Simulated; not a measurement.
Entries from a set of simulations; values are calculated unless marked as measured.

## Germanene monolayer in a perpendicular field

The cell holds 2 atoms: 2 Ge. Cell: a = 3.937 Å, b = 3.937 Å, c = 18.704 Å, α = 90.0°, β = 90.0°, γ = 120.0°. Vacuum lies along c.

```yaml
method: plane-wave DFT, RPBE-D3(BJ), built-in PAW (and 1 further level or step)
program: unnamed code
settings_of_one_run: cutoff 420 eV, 12×12×1 k-mesh, smearing width 0.05 eV, 1 layers, stack germanene monolayer
cost: 8 runs, 3.1 min in all on 2 threads of Arm Neoverse N1, shared host (the runs of this entry)
notes: The program’s warnings: xc potential rough in thin density. Spin-orbit coupling is left out. RPBE with D3(BJ) overbinds, and the relaxed cell is some per cent too small.
gap_without_field: none
work_function_upper_face: 4.35 eV
equivalent_conductor_thickness_atoms_held: 3.46 Å
```

The induced dipole equals that of a perfect conductor 3.46 Å thick, while the outer atoms lie 0.70 Å apart. A gap of 0.05 eV has opened at 0.5 V/Å.

[Logs are printed without paths, hosts, clocks, repeated set-up lines and the standing remarks that a program may print on its own settings, such as how far it seeks lower states.]

[Hosts, paths, dates, database ids (printed as entryN), source tags and the programs' standing remarks are cut or masked in the printed files.]

[Maps of the electrostatic potential energy from the program leave out the sawtooth potential of an applied field or a dipole correction, so their vacuum need not be flat; planar profiles and work functions include it.]
